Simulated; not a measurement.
## Scatterers in a linear Sn chain

Which defect blocks the current most, and in which spin?

Main program and level: unnamed code; DFT LDA, plane waves, PAW; relaxation of a chain's period, in the first sound run; inputs show where later runs differ.

## (1) The structure

The cell holds 1 atom: 1 Sn. Its edges and angles: a = 7.500 Å, b = 7.500 Å, c = 2.585 Å, α = 90.0°, β = 90.0°, γ = 90.0°. Vacuum lies along a and b. The structure's axis is c.

## (2) The relaxed wire

Band widths follow the bond lengths, so the chain is relaxed first. The atoms and the third cell vector are free; the box across stays fixed as vacuum. Moments are seeded so that a magnetic state can form if it lies lower. A Fermi-Dirac smearing is set since the result may be a metal. The pressure printed is a third of the stress's trace over the whole box, vacuum included; only the stress along the axis is relaxed.

File input.yaml:

```yaml
crystal:
  lattice:
    - [7.5, 0.0, 0.0]
    - [0.0, 7.5, 0.0]
    - [0.0, 0.0, 2.5854]
  atoms:
    - { symbol: Sn, position: [0.5, 0.5, 0.0], spin: 0.5 }
magnetization:
  spin_polarized: true
kpoints:
  mp_grid: { grid: [1, 1, 31] }
scf:
  occupations: { method: fermi_dirac, width: 0.05 }
hamiltonian:
  xc: lda
relax:
  cell: { fix: [a, b, alpha, beta, gamma] }
  max_steps: 60
```

Launch:

```bash
$ dft run input.yaml --threads 4 --pin off --max-ram 8192MiB --backend cpu --events-out ev --progress --plain --runs-dir out
```

Numbers of over 12 decimals in the logs are rounded to 6 here.

Log:

```text
Engine: dft, aarch64-unknown-linux-gnu
Pseudopotentials: kind: paw
Pseudopotential: Sn, paw, valence charge 14, recommended cutoff 420 eV (normal), Sn.paw
Functional definition: SPW92
  exchange = slater_x
  correlation = pw_c
Crystal: 1 atoms, lattice volume = 145.429 Å³
Basis set: ecut = 420 eV, 2857 PW (Γ)
Bands: 12, of which v1, the nominal top of the filled ones, is band 7 counted from 1 (6 counted from 0)
Symmetry: 16 space group operations
Space group: P4/mmm (ITA 123), of the structure as read, at distance tolerance 5.3e-5 Å
Magnetic group: BNS 123.339 (UNI 999), of the structure as read, at distance tolerance 5.3e-5 Å
k-points: 16 of 31
Non-local potential: Sn, projectors of the file, l = 0: 2, l = 1: 2, l = 2: 2, l = 3: 2
PAW form: soft (Blöchl's): semilocal exchange-correlation on the pseudo side does not see the compensation charge
PAW frozen core: Sn, regenerated for the run's functional, and the local potential with it (the file was generated under x = pbe(κ = 0.804, μ = 0.219515), c = pbe(β = 0.066725))
PAW one-centre angular grid: Sn, 590 points (default); XC on 64 Gauss nodes
Initial density: superposition of atomic densities (neutral atoms: chi_scale 0, normalization atom)
Starting moments: Σ|m| = 0.5 μB on 1 of 1 site
Initial wavefunctions: pseudopotential atomic-orbital guess
Functional: x = slater, c = lda
iter 1 solved again at ethr=1.44e-3 eV; its pass at ethr=3.10e-3 eV (dr2=2.02e-1 eV) is discarded
SCF iter   1: F=—  HF=-5877.897888 eV  |F-HF|=—  |Δ(HF+E_count)|=         —  Δρ=1.27e-2 (↑1.27e-2 ↓1.07e-2)  dr2=2.04e-1  dr2_m=1.57e-1  M=0.052 μB ∫|m|=0.052 μB  β_m=0.30  ethr=1.44e-3  ⟨swp⟩=1.0  Hψ=3431  notcnv=0
preconditioner: auto → none  [insulator: Δε(μ)=0.207 eV  Ē_g=9.017 eV  σ=0.050 eV  W_gap=0.53  n_scr=12 (ndim 8)  ℏωp=6.2 eV  f_vac=0.606  D(μ)=0.88/eV (n_scr^D=4)  ε∞_Penn≈1.5]
SCF iter   2: F=—  HF=-5877.850724 eV  |F-HF|=—  |Δ(HF+E_count)|=   4.72e-2  Δρ=8.62e-3 (↑8.62e-3 ↓7.58e-3)  dr2=6.74e-2  dr2_m=7.87e-2  M=0.041 μB ∫|m|=0.041 μB  β_m=0.30  ethr=1.44e-3  ⟨swp⟩=2.0  Hψ=455  notcnv=0
SCF iter   3: F=—  HF=-5877.830848 eV  |F-HF|=—  |Δ(HF+E_count)|=   1.99e-2  Δρ=5.57e-3 (↑5.32e-3 ↓5.57e-3)  dr2=6.02e-4  dr2_m=3.93e-2  M=0.033 μB ∫|m|=0.033 μB  β_m=0.30  ethr=4.82e-4  ⟨swp⟩=3.1  Hψ=752  notcnv=0
SCF iter   4: F=—  HF=-5877.834663 eV  |F-HF|=—  |Δ(HF+E_count)|=   3.81e-3  Δρ=3.90e-3 (↑3.79e-3 ↓3.90e-3)  dr2=1.32e-4  dr2_m=1.97e-2  M=0.027 μB ∫|m|=0.027 μB  β_m=0.30  ethr=4.30e-6  ⟨swp⟩=2.2  Hψ=540  notcnv=0
SCF iter   5: F=—  HF=-5877.836630 eV  |F-HF|=—  |Δ(HF+E_count)|=   1.97e-3  Δρ=2.73e-3 (↑2.71e-3 ↓2.73e-3)  dr2=1.93e-6  dr2_m=9.85e-3  M=0.021 μB ∫|m|=0.021 μB  β_m=0.30  ethr=9.42e-7  ⟨swp⟩=2.8  Hψ=608  notcnv=0
SCF iter   6: F=—  HF=-5877.837591 eV  |F-HF|=—  |Δ(HF+E_count)|=   9.61e-4  Δρ=1.93e-3 (↑1.93e-3 ↓1.92e-3)  dr2=2.17e-7  dr2_m=4.94e-3  M=0.017 μB ∫|m|=0.017 μB  β_m=0.30  ethr=1.38e-8  ⟨swp⟩=2.1  Hψ=624  notcnv=0
SCF iter   7: F=—  HF=-5877.838091 eV  |F-HF|=—  |Δ(HF+E_count)|=   5.00e-4  Δρ=1.36e-3 (↑1.36e-3 ↓1.36e-3)  dr2=1.86e-8  dr2_m=2.48e-3  M=0.014 μB ∫|m|=0.014 μB  β_m=0.30  ethr=7.14e-10  ⟨swp⟩=5.1  Hψ=1294  notcnv=0
Mixer restart at iter 7: flushing history
spin-set hold released at iteration 7 (site moments contracting): the magnetisation degrees of freedom join the quasi-Newton model from the next iteration; the mixer history was flushed
SCF iter   8: F=—  HF=-5877.838354 eV  |F-HF|=—  |Δ(HF+E_count)|=   2.63e-4  Δρ=9.68e-4 (↑9.68e-4 ↓9.67e-4)  dr2=8.02e-9  dr2_m=1.25e-3  M=0.011 μB ∫|m|=0.011 μB  β_m=0.65  ethr=1.33e-10  ⟨swp⟩=5.0  Hψ=1260  notcnv=0
SCF iter   9: F=—  HF=-5877.838660 eV  |F-HF|=—  |Δ(HF+E_count)|=   3.06e-4  Δρ=3.35e-5 (↑3.34e-5 ↓3.35e-5)  dr2=7.90e-10  dr2_m=1.49e-6  M=0.002 μB ∫|m|=0.002 μB  β_m=0.82  ethr=5.73e-11  ⟨swp⟩=5.3  Hψ=1312  notcnv=0
SCF iter  10: F=—  HF=-5877.838665 eV  |F-HF|=—  |Δ(HF+E_count)|=   4.58e-6  Δρ=1.51e-5 (↑1.51e-5 ↓1.51e-5)  dr2=2.99e-10  dr2_m=3.04e-7  M=0.001 μB ∫|m|=0.001 μB  β_m=0.91  ethr=5.64e-12  ⟨swp⟩=5.0  Hψ=1217  notcnv=0
SCF iter  11: F=—  HF=-5877.838666 eV  |F-HF|=—  |Δ(HF+E_count)|=   1.20e-6  Δρ=8.73e-7 (↑7.67e-7 ↓8.73e-7)  dr2=1.68e-9  dr2_m=5.47e-10  M=0.000 μB ∫|m|=0.000 μB  β_m=0.93  ethr=2.14e-12  ⟨swp⟩=4.8  Hψ=1142  notcnv=0
SCF iter  12: F=-5877.838666 eV  HF=-5877.838666 eV  |F-HF|=1.44e-9  |Δ(HF+E_count)|=   2.07e-9  Δρ=4.49e-7 (↑4.49e-7 ↓4.38e-7)  dr2=1.19e-9  dr2_m=7.35e-12  M=0.000 μB ∫|m|=0.000 μB  ethr=2.14e-12  ⟨swp⟩=3.4  Hψ=976  notcnv=0
WARN: the starting moments were not kept: the SCF closed with an absolute magnetisation of 5.1e-6 μB, where they sum to 0.5 μB in size (1 site). That is at most 0.1 of that sum. Measured as dr2_m measures the in/out step, that magnetisation stands 1.7e-12 eV from none, at or under the dr2_threshold of 1.0e-7 eV: it is no larger than a step whose dr2_m would equal this threshold. The system may hold no moment; this SC [...]
SCF 1 converged in 12 iterations: F = -5877.838666 eV  dr2 = 1.19e-9
  greatest PAW one-centre occupation: 0.992 electrons in one spin orbital (limit 2), on the Sn atom at site 0 (counted from 0), in its partial waves of l = 2
relax step   1: F+E_penalty+E_count = -5877.83866579 eV  Δ(F+E_penalty+E_count) = +0.000e0 eV  max|allowed force component| = 0.000e0 eV/Å  Δτ_max = 0.0000 Å  P = +0.871 GPa  Ω = 145.429 Å³  fix = [a, b, alpha, beta, gamma]  reactions: a +0.239, b +0.239 GPa  (12 SCF iters, dr2 threshold 1.00e-7 eV, accepted)
Crystal: 1 atoms, lattice volume = 150.648 Å³
Basis set: ecut = 420 eV, 3009 PW (Γ)
Initial density: handed on by an earlier stage of this run
Starting moments: Σ|m| = 0.5 μB on 1 of 1 site; this step starts from the density that it was given
Initial wavefunctions: those handed on with the density
iter 1 solved again at ethr=3.13e-5 eV; its pass at ethr=3.10e-3 eV (dr2=4.39e-3 eV) is discarded
SCF iter   1: F=—  HF=-5877.865047 eV  |F-HF|=—  |Δ(HF+E_count)|=         —  Δρ=7.77e-4 (↑6.96e-4 ↓7.77e-4)  dr2=4.91e-3  dr2_m=1.40e-4  M=-0.003 μB ∫|m|=0.003 μB  β_m=0.30  ethr=3.13e-5  ⟨swp⟩=2.1  Hψ=3269  notcnv=0
preconditioner: auto → none  [insulator: Δε(μ)=0.172 eV  Ē_g=8.475 eV  σ=0.050 eV  W_gap=0.63  n_scr=12 (ndim 8)  ℏωp=6.1 eV  f_vac=0.633  D(μ)=1.24/eV (n_scr^D=8)  ε∞_Penn≈1.5]
SCF iter   2: F=—  HF=-5877.863699 eV  |F-HF|=—  |Δ(HF+E_count)|=   1.35e-3  Δρ=4.59e-4 (↑4.33e-4 ↓4.59e-4)  dr2=1.43e-3  dr2_m=6.96e-5  M=-0.003 μB ∫|m|=0.003 μB  β_m=0.48  ethr=3.13e-5  ⟨swp⟩=1.2  Hψ=406  notcnv=0
[...]
iter 4 did not close the SCF: its close was put off for a magnetic moment that had not settled (scf_convergence_deferred on its scf_iter line)
SCF iter   4: F=-5877.864082 eV  HF=-5877.864082 eV  |F-HF|=2.35e-9  |Δ(HF+E_count)|=   5.53e-8  Δρ=1.40e-6 (↑1.40e-6 ↓1.13e-6)  dr2=1.54e-9  dr2_m=1.58e-9  M=0.000 μB ∫|m|=0.000 μB  β_m=0.64  ethr=5.80e-10  ⟨swp⟩=2.2  Hψ=1240  notcnv=0
iter 5 did not close the SCF: its close was put off for a magnetic moment that had not settled (scf_convergence_deferred on its scf_iter line)
SCF iter   5: F=-5877.864082 eV  HF=-5877.864082 eV  |F-HF|=4.41e-10  |Δ(HF+E_count)|=   3.01e-9  Δρ=4.31e-7 (↑4.31e-7 ↓4.19e-7)  dr2=3.04e-11  dr2_m=2.36e-10  M=0.000 μB ∫|m|=0.000 μB  β_m=0.82  ethr=1.10e-11  ⟨swp⟩=1.2  Hψ=1117  notcnv=0
SCF iter   6: F=-5877.864082 eV  HF=-5877.864082 eV  |F-HF|=2.73e-11  |Δ(HF+E_count)|=  6.69e-10  Δρ=8.73e-8 (↑8.44e-8 ↓8.73e-8)  dr2=3.54e-13  dr2_m=1.00e-11  M=0.000 μB ∫|m|=0.000 μB  ethr=1.00e-12  ⟨swp⟩=1.0  Hψ=1110  notcnv=0
the starting moments were not kept: the SCF closed with an absolute magnetisation of 8.0e-6 μB, where they sum to 0.5 μB in size (1 site). That is at most 0.1 of that sum. Measured as dr2_m measures the in/out step, that magnetisation stands 4.3e-12 eV from none, at or under the dr2_threshold of 1.0e-7 eV: it is no larger than a step whose dr2_m would equal this threshold.
SCF 3 converged in 6 iterations: F = -5877.864082 eV  dr2 = 3.54e-13
relax step   3: F+E_penalty+E_count = -5877.86408156 eV  Δ(F+E_penalty+E_count) = -8.242e-4 eV  max|allowed force component| = 0.000e0 eV/Å  Δτ_max = 0.0000 Å  P = +0.115 GPa  Ω = 150.050 Å³  energy of the carried Pulay correction = -2.683e-4 eV  fix = [a, b, alpha, beta, gamma]  reactions: a +0.242, b +0.242 GPa  (6 SCF iters, dr2 threshold 1.00e-7 eV, accepted)
[...]
relax step   4: F+E_penalty+E_count = -5877.86427747 eV  Δ(F+E_penalty+E_count) = -1.959e-4 eV  max|allowed force component| = 0.000e0 eV/Å  Δτ_max = 0.0000 Å  P = +0.181 GPa  Ω = 149.458 Å³  energy of the carried Pulay correction = -2.341e-4 eV  fix = [a, b, alpha, beta, gamma]  reactions: a +0.242, b +0.242 GPa  (7 SCF iters, dr2 threshold 4.71e-8 eV, accepted)
[...]
relax step   5: F+E_penalty+E_count = -5877.86429645 eV  Δ(F+E_penalty+E_count) = -1.899e-5 eV  max|allowed force component| = 0.000e0 eV/Å  Δτ_max = 0.0000 Å  P = +0.159 GPa  Ω = 149.636 Å³  energy of the carried Pulay correction = -2.444e-4 eV  fix = [a, b, alpha, beta, gamma]  reactions: a +0.242, b +0.242 GPa  (6 SCF iters, dr2 threshold 8.75e-9 eV, accepted)
Initial wavefunctions: pseudopotential atomic-orbital guess (no wavefunctions were taken with the density)
iter 1 solved again at ethr=7.33e-7 eV; its pass at ethr=3.10e-3 eV (dr2=1.03e-4 eV) is discarded
SCF iter   1: F=—  HF=-5877.864539 eV  |F-HF|=—  |Δ(HF+E_count)|=         —  Δρ=1.06e-5 (↑1.06e-5 ↓1.06e-5)  dr2=1.30e-7  dr2_m=3.42e-12  M=-0.000 μB ∫|m|=0.000 μB  β_m=0.30  ethr=7.33e-7  ⟨swp⟩=3.2  Hψ=3742  notcnv=0
eigensolver tolerance schedule: the retry pair's looser diagonalisation over-reported the residual by 789.28 of it (diagonalisation noise at 0.23 of the residual, at the tolerance the schedule requests for it); recorded, not acted on — ethr = c·dr2/N_el stays at c = 1.0e-1
preconditioner: auto → none  [insulator: Δε(μ)=0.217 eV  Ē_g=8.564 eV  σ=0.050 eV  W_gap=0.70  n_scr=12 (ndim 8)  ℏωp=6.1 eV  f_vac=0.629  D(μ)=1.14/eV (n_scr^D=4)  ε∞_Penn≈1.5]
SCF iter   2: F=—  HF=-5877.864539 eV  |F-HF|=—  |Δ(HF+E_count)|=   2.30e-8  Δρ=7.26e-6 (↑7.26e-6 ↓7.26e-6)  dr2=5.37e-8  dr2_m=2.13e-12  M=-0.000 μB ∫|m|=0.000 μB  β_m=0.56  ethr=9.27e-10  ⟨swp⟩=2.3  Hψ=602  notcnv=0
SCF iter   3: F=—  HF=-5877.864539 eV  |F-HF|=—  |Δ(HF+E_count)|=   4.67e-8  Δρ=9.38e-7 (↑9.34e-7 ↓9.38e-7)  dr2=9.13e-10  dr2_m=3.27e-13  M=-0.000 μB ∫|m|=0.000 μB  β_m=0.62  ethr=3.83e-10  ⟨swp⟩=2.9  Hψ=616  notcnv=0
SCF iter   4: F=—  HF=-5877.864539 eV  |F-HF|=—  |Δ(HF+E_count)|=   1.30e-9  Δρ=9.13e-8 (↑9.10e-8 ↓9.13e-8)  dr2=3.86e-11  dr2_m=6.91e-14  M=-0.000 μB ∫|m|=0.000 μB  β_m=0.56  ethr=6.52e-12  ⟨swp⟩=3.0  Hψ=618  notcnv=0
SCF iter   5: F=-5877.864539 eV  HF=-5877.864539 eV  |F-HF|=4.55e-12  |Δ(HF+E_count)|=  8.19e-12  Δρ=3.76e-8 (↑3.68e-8 ↓3.76e-8)  dr2=2.41e-12  dr2_m=3.57e-14  M=-0.000 μB ∫|m|=0.000 μB  ethr=1.00e-12  ⟨swp⟩=5.4  Hψ=1404  notcnv=0
the starting moments were not kept: the SCF closed with an absolute magnetisation of 4.2e-7 μB, where they sum to 0.5 μB in size (1 site). That is at most 0.1 of that sum. Measured as dr2_m measures the in/out step, that magnetisation stands 1.2e-14 eV from none, at or under the dr2_threshold of 1.0e-11 eV: it is no larger than a step whose dr2_m would equal this threshold.
SCF 6 converged in 5 iterations: F = -5877.864539 eV  dr2 = 2.41e-12
relax step   6: F+E_penalty+E_count = -5877.86453891 eV  Δ(F+E_penalty+E_count) = -2.425e-4 eV  max|allowed force component| = 0.000e0 eV/Å  Δτ_max = 0.0000 Å  P = +0.159 GPa  Ω = 149.636 Å³  fix = [a, b, alpha, beta, gamma]  reactions: a +0.242, b +0.242 GPa  stress off target by 6.30e-3 GPa on what of the cell is left free  SCF on the basis re-selected at this cell (its energy is not comparable with the rows above)  (5 SCF iters)
basis re-selected at this cell: Δ(F+E_penalty+E_count) = -2.425e-4 eV, ΔP = -0.001 GPa vs the last step (what re-selecting the basis moved, of the pressure what is left beyond the Pulay correction that the steps carried, after the strain that the cell walked since its last selection, with what the two solves' SCF thresholds leave and, on support functions, any second-order correction that the steps lacked; it is no measure of the basis error at this ecutwfc). This SCF's stress stands 6.30e-3 GPa from its target on what of the cell is left free (relax.cell.stress_tol is 5.00e-2 GPa) and its largest allowed force component is 0.00e0 eV/Å (relax.f_tol is 1.00e-2 eV/Å): [rest of the remark cut]
SCF converged after 5 iterations
Magnetization: -0.0000 μB (7.0000 up, 7.0000 down)
Absolute magnetization: 0.0000 μB (∫|ρ↑−ρ↓|, with the PAW one-centre terms)
Spin contamination: 0.0000 ħ² per cell (⟨S²⟩ above its minimum at these occupations)
Per-site moments (μB) at R_I (Å): [(-1.0055697465452503e-7, 1.097333)]
Free energy (F): -5877.864539 eV
Harris-Foulkes:  -5877.864539 eV  (|F-HF|=4.55e-12)
Internal energy: -5877.855492 eV  (E = F + TS)
E sigma→0 (E₀):  -5877.860016 eV
Entropy (-TS):   -0.009047 eV (-9.047 meV/atom)
Fermi energy:    -1.935180 eV
--- Per-component energies (eV) ---
  E_band       = -254.880671
  E_kinetic    = 186.968978
  E_local      = -2540.308842  (includes V_loc(G=0)·N_el)
  E_nonlocal   = -28.182534
  E_hartree    = 1288.353542
  E_xc         = -377.680534
  E_vxc        = -96.730826  (∫ρ·V_xc dr)
  E_paw        = -3993.700944  (= ΣΔE_a)
  E_vpaw       = -353.334564  (= ΣTr[D̂ρ^β])
  E_aug_tail   = -0.000000  (compensation charges beyond the density's cutoff)
  E_ewald      = -413.730056
  E_core_change = 0.424898  (= ΣΔE_core)
  E_smearing   = -0.009047  (= −TS)
  E_closure    = -0.000000  (closes the sum)
  Σ components = -5877.864539   (vs F -5877.864539, Δ=0.00e0)
--- Forces (eV/Å), atoms counted from 1 ---
  atom   1  Sn     0.00000000     0.00000000     0.00000000
  max |Σ_I F_I| component: 5.68e-29 eV/Å
--- Stress (GPa, compression-positive) ---
        0.241520       0.000000       0.000000
        0.000000       0.241520       0.000000
        0.000000       0.000000      -0.006301
  P = ⅓ Tr σ = 0.1589 GPa (1.589 kbar)
--- Relaxed structure (5 steps of the walk, 5 accepted, 1 SCFs on fresh bases) ---
  F+E_penalty+E_count = -5877.86453891 eV   max|allowed force component| = 0.000e0 eV/Å   (the final SCF, on the basis selected at the relaxed cell)
  cell:  # Å, volume = 149.6363 Å³
    - [7.5, 0.0, 0.0]
    - [0.0, 7.5, 0.0]
    - [0.0, 0.0, 2.660202]
  atoms:
    - { symbol: Sn, position: [0.5, 0.5, 0.0] }
```

Wall time 4.9 s (4 threads of Arm Neoverse V2, shared host); peak memory 0.37 GiB.

Relaxation path:

| step | energy less that of the first step (eV) | largest force component (eV/Å) | pressure (GPa) | volume (Å³) |
| --- | --- | --- | --- | --- |
| 1 | 0.0000 | 0.0000 | 0.87 | 145.43 |
| 2 | -0.0246 | 0.0000 | 0.07 | 150.65 |
| 3 | -0.0254 | 0.0000 | 0.12 | 150.05 |
| 4 | -0.0256 | 0.0000 | 0.18 | 149.46 |
| 5 | -0.0256 | 0.0000 | 0.16 | 149.64 |
| 6* | -0.0259 | 0.0000 | 0.16 | 149.64 |

Relaxation steps marked * repeat the geometry before them on a plane-wave basis chosen anew for their cell, so energy and pressure can jump there.

| cell as run | before | after | change |
| --- | --- | --- | --- |
| c (Å) | 2.585 | 2.660 | +2.9 % |

Final coordinates:

```
Sn
1.0
     7.50000    0.00000    0.00000
     0.00000    7.50000    0.00000
     0.00000    0.00000    2.66020
Sn
1
Direct
  0.50000 0.50000 0.00000
```

Numbers from this step:

- energy at zero smearing: -5877.8600 eV
- cell length along the wire: 2.660 Å

The cell's length comes to 2.660 Å with no moment.

[end of part 1 of 5]

[Logs are printed without paths, hosts, clocks, repeated set-up lines and the standing remarks that a program may print on its own settings, such as how far it seeks lower states.]

[Hosts, paths, dates, database ids (printed as entryN), source tags and the programs' standing remarks are cut or masked in the printed files.]
